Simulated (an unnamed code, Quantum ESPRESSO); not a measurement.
# InAu in the L10 ordering: electron–phonon coupling with Quantum ESPRESSO, part 2 of 6

Each step names its level of theory.

So far. Step 2 (Tight relaxation): The largest force is now zero by symmetry and the largest stress component 5.2e-4 GPa. Step 3 (Ground state with pw.x): With these potentials, mesh and smearing the cell is at -0.48 GPa. The relaxed cell has a = 3.457, c = 3.616 Å (conventional setting).

The structure was built from a prototype and need not be the compound's stable phase.

**4. Phonons and couplings with ph.x: Methfessel–Paxton smearing of 0.2 eV**

Level of this step: DFT PBE, scalar-relativistic, plane waves, GBRV ultrasoft pseudopotentials (Quantum ESPRESSO).

ph.x gives each mode's frequency and linewidth; λ of a mode follows from Gaussian double-delta sums over the k mesh, here at four widths.

ph.in

```
phonons and couplings
&INPUTPH
  prefix          = 'x'
  outdir          = './tmp'
  tr2_ph          = 1.0d-15
  fildyn          = 'x.dyn'
  fildvscf        = 'dvscf'
  ldisp           = .true.
  nq1             = 2
  nq2             = 2
  nq3             = 2
  electron_phonon = 'simple'
  el_ph_ngauss    = 0
  el_ph_sigma     = 0.00734986
  el_ph_nsigma    = 4
  alpha_mix(1)    = 0.5
  amass(1)        = 196.9666
  amass(2)        = 114.818
/
```

Started as:

```
OMP_NUM_THREADS=1 mpirun -n 4 ph.x -nk 4 -in ph.in > ph.x.log
```

The program printed:

```text
[banner, memory and clock lines left out]
Program PHONON v.7.5

     ./tmp/x.save/

     IMPORTANT: XC functional enforced from input :
     Exchange-correlation= PBE
                           (   1   4   3   4   0   0   0)
     Any further DFT definition will be discarded
     Please, verify this is what you really want

     G-vector sticks info

     Reading collected, re-writing distributed wavefunctions in ./tmp/

     Dynamical matrices for ( 2, 2, 2)  uniform grid of q-points
     (   6 q-points):
       N         xq(1)         xq(2)         xq(3)
       1   0.000000000   0.000000000   0.000000000
       2   0.000000000   0.000000000  -0.478006016
       3   0.000000000  -0.500000000   0.000000000
       4   0.000000000  -0.500000000  -0.478006016
       5  -0.500000000  -0.500000000   0.000000000
       6  -0.500000000  -0.500000000  -0.478006016

     Number and degeneracy of irreps per q-point
       N         xq(1)         xq(2)         xq(3)   N irreps
       1   0.000000000   0.000000000   0.000000000       4
        1   1   2   2
       2   0.000000000   0.000000000  -0.478006016       4
        1   2   1   2
       3   0.000000000  -0.500000000   0.000000000       6
     No degeneracy
       4   0.000000000  -0.500000000  -0.478006016       6
     No degeneracy
       5  -0.500000000  -0.500000000   0.000000000       4
        1   1   2   2
       6  -0.500000000  -0.500000000  -0.478006016       4
        1   2   1   2

     Saving dvscf to file. Distribute only q points, not irreducible representations.

     Calculation of q =    0.0000000   0.0000000   0.0000000

     phonons and couplings

     bravais-lattice index     =            6
     lattice parameter (alat)  =       6.5332  a.u.
     unit-cell volume          =     291.6902 (a.u.)^3
     number of atoms/cell      =            2
     number of atomic types    =            2
     kinetic-energy cut-off    =      45.0000  Ry
     charge density cut-off    =     360.0000  Ry
     convergence threshold     =      1.0E-15
     beta                      =       0.5000
     number of iterations used =            4
     Exchange-correlation= PBE
                           (   1   4   3   4   0   0   0)

     celldm(1)=    6.53324  celldm(2)=    0.00000  celldm(3)=    1.04601
     celldm(4)=    0.00000  celldm(5)=    0.00000  celldm(6)=    0.00000

     crystal axes: (cart. coord. in units of alat)
               a(1) = (  1.0000  0.0000  0.0000 )
               a(2) = (  0.0000  1.0000  0.0000 )
               a(3) = (  0.0000  0.0000  1.0460 )

     reciprocal axes: (cart. coord. in units 2 pi/alat)
               b(1) = (  1.0000  0.0000  0.0000 )
               b(2) = (  0.0000  1.0000  0.0000 )
               b(3) = (  0.0000  0.0000  0.9560 )

     Atoms inside the unit cell:

     Cartesian axes

     site n.  atom      mass           positions (alat units)
        1  Au    196.9666   tau(    1) = (    0.00000    0.00000    0.00000  )
        2  In    114.8180   tau(    2) = (    0.50000    0.50000    0.52301  )

     Computing dynamical matrix for
                    q = (   0.0000000   0.0000000   0.0000000 )

     17 Sym.Ops. (with q -> -q+G )

     G cutoff =  389.2240  (  33705 G-vectors)     FFT grid: ( 40, 40, 45)
     G cutoff =  194.6120  (  11877 G-vectors)  smooth grid: ( 27, 27, 30)

     number of k points=    40  Methfessel-Paxton smearing, width (Ry)=  0.0147

     PseudoPot. # 1 for Au read from file:
     ./pseudo/Au.upf
     Pseudo is Ultrasoft + core correction, Zval = 11.0
     Using radial grid of  985 points,  7 beta functions with:
                l(1) =   0
                l(2) =   0
                l(3) =   1
                l(4) =   1
                l(5) =   2
                l(6) =   2
                l(7) =   3
     Q(r) pseudized with  6 coefficients,  rinner =    1.900   1.900   1.900
                                                       1.900   1.900   1.900
                                                       1.900

     PseudoPot. # 2 for In read from file:
     ./pseudo/In.upf
     Pseudo is Ultrasoft + core correction, Zval = 13.0
     Using radial grid of  889 points,  6 beta functions with:
                l(1) =   0
                l(2) =   0
                l(3) =   1
                l(4) =   1
                l(5) =   2
                l(6) =   2
     Q(r) pseudized with  6 coefficients,  rinner =    1.400   1.400   1.400
                                                       1.400   1.400

     Mode symmetry, D_4h(4/mmm) point group:

     Atomic displacements:
     There are    4 irreducible representations

     Representation     1      1 modes -  To be done

     Representation     2      1 modes -  To be done

     Representation     3      2 modes -  To be done

     Representation     4      2 modes -  To be done

     Alpha used in Ewald sum =   2.8000

     Representation #   1 mode #   1

     Self-consistent Calculation

     Pert. #  1: Fermi energy shift (Ry) =     0.0000E+00     0.0000E+00

      thresh= 1.000E-02 alpha_mix =  0.500 |ddv_scf|^2 =  1.518E-05

     Pert. #  1: Fermi energy shift (Ry) =     0.0000E+00     0.0000E+00

      thresh= 3.896E-04 alpha_mix =  0.500 |ddv_scf|^2 =  1.203E-06

     Pert. #  1: Fermi energy shift (Ry) =     0.0000E+00     0.0000E+00

      thresh= 1.097E-04 alpha_mix =  0.500 |ddv_scf|^2 =  9.682E-09

     Pert. #  1: Fermi energy shift (Ry) =     0.0000E+00     0.0000E+00

      thresh= 9.839E-06 alpha_mix =  0.500 |ddv_scf|^2 =  2.803E-10

     Pert. #  1: Fermi energy shift (Ry) =     0.0000E+00     0.0000E+00

      thresh= 1.674E-06 alpha_mix =  0.500 |ddv_scf|^2 =  2.508E-11

     Pert. #  1: Fermi energy shift (Ry) =     0.0000E+00     0.0000E+00

      thresh= 5.008E-07 alpha_mix =  0.500 |ddv_scf|^2 =  3.580E-13

     Pert. #  1: Fermi energy shift (Ry) =     0.0000E+00     0.0000E+00

      thresh= 5.983E-08 alpha_mix =  0.500 |ddv_scf|^2 =  5.599E-14

     Pert. #  1: Fermi energy shift (Ry) =     0.0000E+00     0.0000E+00

      thresh= 2.366E-08 alpha_mix =  0.500 |ddv_scf|^2 =  5.416E-16

     End of self-consistent calculation

     Convergence has been achieved

     Representation #   2 mode #   2

     Self-consistent Calculation

     Pert. #  1: Fermi energy shift (Ry) =     0.0000E+00     0.0000E+00

      thresh= 1.000E-02 alpha_mix =  0.500 |ddv_scf|^2 =  2.583E-05

     Pert. #  1: Fermi energy shift (Ry) =     0.0000E+00     0.0000E+00

      thresh= 5.082E-04 alpha_mix =  0.500 |ddv_scf|^2 =  9.171E-07

     Pert. #  1: Fermi energy shift (Ry) =     0.0000E+00     0.0000E+00

      thresh= 9.577E-05 alpha_mix =  0.500 |ddv_scf|^2 =  2.591E-08

[...]
k =-1.0000-1.0000-0.4780 (  1502 PWs)   bands (ev):

[...]
20.9662  20.9662  21.1603  25.1230  27.7276  31.2707

          k =-0.5000-0.5000 0.1593 (  1488 PWs)   bands (ev):

[...]
20.2133  20.2742  27.2986  27.8926  28.3464  28.3464

          k =-1.0000-1.0000-0.3187 (  1466 PWs)   bands (ev):

[...]
22.9668  23.3475  23.3475  25.3431  26.5081  27.7602

          k =-0.5000-0.5000 0.3187 (  1472 PWs)   bands (ev):

    -2.3150  -2.2660  -2.2660  -2.0713  -2.0009   6.6570   7.1777   7.1777
     8.7063   9.1937  11.4692  12.4776  12.9060  12.9060  16.4685  16.9921
    17.6989  17.6989  27.7258  31.3230  31.3230  31.4648

          k =-1.0000-1.0000-0.1593 (  1471 PWs)   bands (ev):

    -2.3754  -2.3005  -2.1468  -2.1468  -2.1189   3.0578   7.4921   7.5811
     8.4578   8.4578   8.6893  12.3413  16.4586  16.4586  18.6253  21.6139
    22.6349  25.9899  26.0162  26.0988  26.0988  27.7527

          k =-0.5000-0.5000-0.4780 (  1488 PWs)   bands (ev):

    -2.3025  -2.2791  -2.2791  -2.0240  -2.0002   6.9349   6.9667   6.9667
     9.0551   9.1988  11.0946  13.3586  14.9052  14.9052  14.9989  15.4292
    15.4292  15.9039  27.7319  32.7129  32.7212  32.7212

          k =-1.0000-1.0000-0.9560 (  1455 PWs)   bands (ev):

    -2.3814  -2.3404  -2.1363  -2.1363  -2.1223   2.6894   7.4873   7.5413
     8.6188   8.6188   8.6982  14.7797  15.8329  15.8329  16.7828  21.3760
    21.7566  26.5144  27.0862  27.0862  27.7289  28.3569

     the Fermi energy is    12.2662 ev

     Writing config to output data dir ./tmp/_ph0/x.q_6/x.save/ :
     XML data file

     phonons and couplings

     bravais-lattice index     =            6
     lattice parameter (alat)  =       6.5332  a.u.
     unit-cell volume          =     291.6902 (a.u.)^3
     number of atoms/cell      =            2
     number of atomic types    =            2
     kinetic-energy cut-off    =      45.0000  Ry
     charge density cut-off    =     360.0000  Ry
     convergence threshold     =      1.0E-15
     beta                      =       0.5000
     number of iterations used =            4
     Exchange-correlation= PBE
                           (   1   4   3   4   0   0   0)

     celldm(1)=    6.53324  celldm(2)=    0.00000  celldm(3)=    1.04601
     celldm(4)=    0.00000  celldm(5)=    0.00000  celldm(6)=    0.00000

     crystal axes: (cart. coord. in units of alat)
               a(1) = (  1.0000  0.0000  0.0000 )
               a(2) = (  0.0000  1.0000  0.0000 )
               a(3) = (  0.0000  0.0000  1.0460 )

     reciprocal axes: (cart. coord. in units 2 pi/alat)
               b(1) = (  1.0000  0.0000  0.0000 )
               b(2) = (  0.0000  1.0000  0.0000 )
               b(3) = (  0.0000  0.0000  0.9560 )

     Atoms inside the unit cell:

     Cartesian axes

     site n.  atom      mass           positions (alat units)
        1  Au    196.9666   tau(    1) = (    0.00000    0.00000    0.00000  )
        2  In    114.8180   tau(    2) = (    0.50000    0.50000    0.52301  )

     Computing dynamical matrix for
                    q = (  -0.5000000  -0.5000000  -0.4780060 )

     17 Sym.Ops. (with q -> -q+G )

     G cutoff =  389.2240  (  33705 G-vectors)     FFT grid: ( 40, 40, 45)
     G cutoff =  194.6120  (  11877 G-vectors)  smooth grid: ( 27, 27, 30)

     number of k points=    80  Methfessel-Paxton smearing, width (Ry)=  0.0147

     PseudoPot. # 1 for Au read from file:
     ./pseudo/Au.upf
     Pseudo is Ultrasoft + core correction, Zval = 11.0
     Using radial grid of  985 points,  7 beta functions with:
[...]
l(6) =   2
                l(7) =   3
     Q(r) pseudized with  6 coefficients,  rinner =    1.900   1.900   1.900
                                                       1.900   1.900   1.900
                                                       1.900

     PseudoPot. # 2 for In read from file:
     ./pseudo/In.upf
     Pseudo is Ultrasoft + core correction, Zval = 13.0
     Using radial grid of  889 points,  6 beta functions with:
                l(1) =   0
                l(2) =   0
                l(3) =   1
                l(4) =   1
                l(5) =   2
                l(6) =   2
     Q(r) pseudized with  6 coefficients,  rinner =    1.400   1.400   1.400
                                                       1.400   1.400

     Mode symmetry, D_4h(4/mmm) point group:

     Atomic displacements:
     There are    4 irreducible representations

     Representation     1      1 modes -  To be done

     Representation     2      2 modes -  To be done

     Representation     3      1 modes -  To be done

     Representation     4      2 modes -  To be done

     Alpha used in Ewald sum =   2.8000

     Representation #   1 mode #   1

     Self-consistent Calculation

[...]
End of self-consistent calculation

     Convergence has been achieved

     Representation #   2 modes #   2   3

     Self-consistent Calculation

[...]
End of self-consistent calculation

     Convergence has been achieved

     Representation #   3 mode #   4

     Self-consistent Calculation

[...]
End of self-consistent calculation

     Convergence has been achieved

     Representation #   4 modes #   5   6

     Self-consistent Calculation

      thresh= 1.000E-02 alpha_mix =  0.500 |ddv_scf|^2 =  8.637E-06

      thresh= 2.939E-04 alpha_mix =  0.500 |ddv_scf|^2 =  1.364E-06

      thresh= 1.168E-04 alpha_mix =  0.500 |ddv_scf|^2 =  2.376E-09

      thresh= 4.874E-06 alpha_mix =  0.500 |ddv_scf|^2 =  2.365E-10

      thresh= 1.538E-06 alpha_mix =  0.500 |ddv_scf|^2 =  2.823E-12

      thresh= 1.680E-07 alpha_mix =  0.500 |ddv_scf|^2 =  3.123E-13

      thresh= 5.589E-08 alpha_mix =  0.500 |ddv_scf|^2 =  1.597E-15

      thresh= 3.996E-09 alpha_mix =  0.500 |ddv_scf|^2 =  1.699E-16

     End of self-consistent calculation

     Convergence has been achieved

     Number of q in the star =    1
     List of q in the star:
          1  -0.500000000  -0.500000000  -0.478006016

     Diagonalizing the dynamical matrix

     q = (   -0.500000000  -0.500000000  -0.478006016 )

 **************************************************************************
     freq (    1) =       1.397570 [THz] =      46.617925 [cm-1]
     freq (    2) =       1.492536 [THz] =      49.785653 [cm-1]
     freq (    3) =       1.492536 [THz] =      49.785653 [cm-1]
     freq (    4) =       2.687490 [THz] =      89.645026 [cm-1]
     freq (    5) =       3.020366 [THz] =     100.748562 [cm-1]
     freq (    6) =       3.020366 [THz] =     100.748562 [cm-1]
 **************************************************************************

     Mode symmetry, D_4h(4/mmm) point group:

     freq (   1-   1) =         46.6  [cm-1]   --> A_2u X_4' M_4'
     freq (   2-   3) =         49.8  [cm-1]   --> E_u  X_5' M_5'
     freq (   4-   4) =         89.6  [cm-1]   --> B_2g X_3  M_3
     freq (   5-   6) =        100.7  [cm-1]   --> E_g  X_5  M_5

     Gaussian Broadening:   0.007 Ry, ngauss=   0
     DOS = 12.617076 states/spin/Ry/Unit Cell at Ef= 12.271230 eV
     double delta at Ef =  1.889815
[...]
Gaussian Broadening:   0.015 Ry, ngauss=   0
     DOS =  8.718967 states/spin/Ry/Unit Cell at Ef= 12.269457 eV
     double delta at Ef = 16.241736
[...]
Gaussian Broadening:   0.022 Ry, ngauss=   0
     DOS =  7.033184 states/spin/Ry/Unit Cell at Ef= 12.280039 eV
     double delta at Ef = 15.867622
[...]
lambda(    5)=  0.0028   gamma=    0.17 GHz
     lambda(    6)=  0.0028   gamma=    0.17 GHz

     Gaussian Broadening:   0.029 Ry, ngauss=   0
     DOS =  6.179920 states/spin/Ry/Unit Cell at Ef= 12.297166 eV
     double delta at Ef = 16.163060
     lambda(    1)=  0.1807   gamma=    2.08 GHz
     lambda(    2)=  0.0118   gamma=    0.16 GHz
     lambda(    3)=  0.0118   gamma=    0.16 GHz
     lambda(    4)=  0.0037   gamma=    0.16 GHz
     lambda(    5)=  0.0154   gamma=    0.83 GHz
     lambda(    6)=  0.0154   gamma=    0.83 GHz
```

Numbers from this step:

- highest frequency, solved or plainly interpolated: 120.3 cm⁻¹

As ph.x prints them, no sum rule imposed; at the zone centre the sum is no linewidth. Double-delta sums:

| q1 | q2 | q3 | star | mode | omega (meV) | lambda_q, sigma 0.1 eV | lambda_q, sigma 0.2 eV | lambda_q, sigma 0.3 eV | lambda_q, sigma 0.4 eV | half width at sigma 0.2 (meV) |
| --- | --- | --- | --- | --- | --- | --- | --- | --- | --- | --- |
| 0 | 0 | 0 | 1 | 1 | -0.4835 | 0 | 0 | 0 | 0 | 8.27e-5 |
| 0 | 0 | 0 | 1 | 2 | -0.4835 | 0 | 0 | 0 | 0 | 8.27e-5 |
| 0 | 0 | 0 | 1 | 3 | -0.4729 | 0 | 0 | 0 | 0 | 4.14e-5 |
| 0 | 0 | 0 | 1 | 4 | 8.868 | 0.0661 | 0.0409 | 0.0314 | 0.0418 | 0.006493 |
| 0 | 0 | 0 | 1 | 5 | 8.868 | 0.0661 | 0.0409 | 0.0314 | 0.0418 | 0.006493 |
| 0 | 0 | 0 | 1 | 6 | 9.281 | 0 | 0.003 | 0.0258 | 0.0621 | 5.38e-4 |
| 0 | 0 | 0.5 | 1 | 1 | 3.562 | 0.4577 | 0.3676 | 0.238 | 0.2184 | 0.009388 |
| 0 | 0 | 0.5 | 1 | 2 | 3.562 | 0.4577 | 0.3676 | 0.238 | 0.2184 | 0.009388 |
| 0 | 0 | 0.5 | 1 | 3 | 5.344 | 0.8607 | 0.6768 | 0.4351 | 0.3025 | 0.03892 |
| 0 | 0 | 0.5 | 1 | 4 | 6.048 | 0.2118 | 0.2748 | 0.192 | 0.1421 | 0.02022 |
| 0 | 0 | 0.5 | 1 | 5 | 6.048 | 0.2118 | 0.2748 | 0.192 | 0.1421 | 0.02022 |
| 0 | 0 | 0.5 | 1 | 6 | 13.53 | 0.0579 | 0.0496 | 0.0453 | 0.041 | 0.01828 |
| 0 | 0.5 | 0 | 2 | 1 | 3.573 | 0.013 | 0.0166 | 0.0376 | 0.085 | 4.14e-4 |
| 0 | 0.5 | 0 | 2 | 2 | 4.164 | 0.0593 | 0.0551 | 0.0489 | 0.0546 | 0.001902 |
| 0 | 0.5 | 0 | 2 | 3 | 5.973 | 0.1464 | 0.1338 | 0.1105 | 0.0959 | 0.009595 |
| 0 | 0.5 | 0 | 2 | 4 | 6.197 | 0.1327 | 0.1172 | 0.081 | 0.0611 | 0.009057 |
| 0 | 0.5 | 0 | 2 | 5 | 6.529 | 0.1391 | 0.1223 | 0.0826 | 0.0603 | 0.0105 |
| 0 | 0.5 | 0 | 2 | 6 | 14.92 | 0.0103 | 0.0114 | 0.0172 | 0.0207 | 0.005128 |
| 0 | 0.5 | 0.5 | 2 | 1 | -5.364 | -3.059 | -1.394 | -0.9342 | -0.7009 | 0.08077 |
| 0 | 0.5 | 0.5 | 2 | 2 | -3.9 | -0.6878 | -0.3277 | -0.2439 | -0.2201 | 0.01005 |
| 0 | 0.5 | 0.5 | 2 | 3 | -3.149 | -1.547 | -0.7581 | -0.5324 | -0.4228 | 0.01514 |
| 0 | 0.5 | 0.5 | 2 | 4 | 4.713 | 1.368 | 0.6266 | 0.4036 | 0.2919 | 0.02804 |
| 0 | 0.5 | 0.5 | 2 | 5 | 11.92 | 0.4596 | 0.238 | 0.1753 | 0.1442 | 0.06803 |
| 0 | 0.5 | 0.5 | 2 | 6 | 12.34 | 0.818 | 0.3645 | 0.2339 | 0.1728 | 0.1117 |
| 0.5 | 0.5 | 0 | 1 | 1 | -5.445 | -1.00e-4 | -0.1844 | -0.5284 | -0.6177 | 0.011 |
| 0.5 | 0.5 | 0 | 1 | 2 | -3.139 | -0.0865 | -0.0828 | -0.2059 | -0.2555 | 0.001654 |
| 0.5 | 0.5 | 0 | 1 | 3 | -3.139 | -0.0865 | -0.0828 | -0.2059 | -0.2555 | 0.001654 |
| 0.5 | 0.5 | 0 | 1 | 4 | 4.983 | 7.00e-4 | 0.0851 | 0.1887 | 0.2109 | 0.00426 |
| 0.5 | 0.5 | 0 | 1 | 5 | 13.42 | 0.4528 | 0.208 | 0.1345 | 0.1014 | 0.07539 |
| 0.5 | 0.5 | 0 | 1 | 6 | 13.42 | 0.4528 | 0.208 | 0.1345 | 0.1014 | 0.07539 |
| 0.5 | 0.5 | 0.5 | 1 | 1 | 5.78 | 0.0152 | 0.1885 | 0.217 | 0.1807 | 0.0127 |
| 0.5 | 0.5 | 0.5 | 1 | 2 | 6.173 | 0 | 0 | 0.0018 | 0.0118 | 0 |
| 0.5 | 0.5 | 0.5 | 1 | 3 | 6.173 | 0 | 0 | 0.0018 | 0.0118 | 0 |
| 0.5 | 0.5 | 0.5 | 1 | 4 | 11.11 | 0 | 0 | 2.00e-4 | 0.0037 | 0 |
| 0.5 | 0.5 | 0.5 | 1 | 5 | 12.49 | 0 | 0 | 0.0028 | 0.0154 | 0 |
| 0.5 | 0.5 | 0.5 | 1 | 6 | 12.49 | 0 | 0 | 0.0028 | 0.0154 | 0 |

(Part 2 of 6 ends here.)

[Logs are printed without paths, hosts, clocks, repeated set-up lines and the standing remarks that a program may print on its own settings, such as how far it seeks lower states.]

[Hosts, paths, dates, database ids (printed as entryN), source tags and the programs' standing remarks are cut or masked in the printed files.]
